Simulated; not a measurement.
# Calculated records

Some values are withheld and marked by numbers in brackets.

### Stack of F-SiC-F chair under F-SiC-H chair, shifted by a third of the diagonal in a perpendicular field

The cell holds 8 atoms: 3 F, 2 C, 2 Si and 1 H. Cell: a = 3.114 Å, b = 3.114 Å, c = 26.785 Å, α = 90.0°, β = 90.0°, γ = 120.0°. Regions: layer 1: F-SiC-F chair, 4 atoms (2 F, 1 C and 1 Si); layer 2: F-SiC-H chair, 4 atoms (1 H, 1 C, 1 Si and 1 F). Vacuum lies along c.

| Item | Value |
| --- | --- |
| method | plane-wave DFT, PBEsol-D3(BJ), built-in PAW (and 2 further levels or steps) |
| program | unnamed code |
| settings of one run | cutoff 420 eV, 18×18×1 k-mesh, smearing width 0.02585 eV, 2 layers |
| cost | 8 runs, 19 min in all on 2 threads of Arm Neoverse N1, shared host (the runs of this entry) |
| notes | The program’s warnings: xc potential rough in thin density. There is no gap over 0.03 eV, with or without the field. |
| gap without field | none |
| work function, upper face | 8.62 eV |
| step between the vacuum levels | [1] |
| equivalent conductor thickness, atoms held | 8.54 Å |

Q: Give the missing entries.

[1] step between the vacuum levels (F-SiC-F chair under F-SiC-H chair, AB): 3.07 eV. The two faces differ: the vacuum level above lies 3.07 eV higher than the one below.

[Hosts, paths, dates, database ids (printed as entryN), source tags and the programs' standing remarks are cut or masked in the printed files.]

[Maps of the electrostatic potential energy from the program leave out the sawtooth potential of an applied field or a dipole correction, so their vacuum need not be flat; planar profiles and work functions include it.]
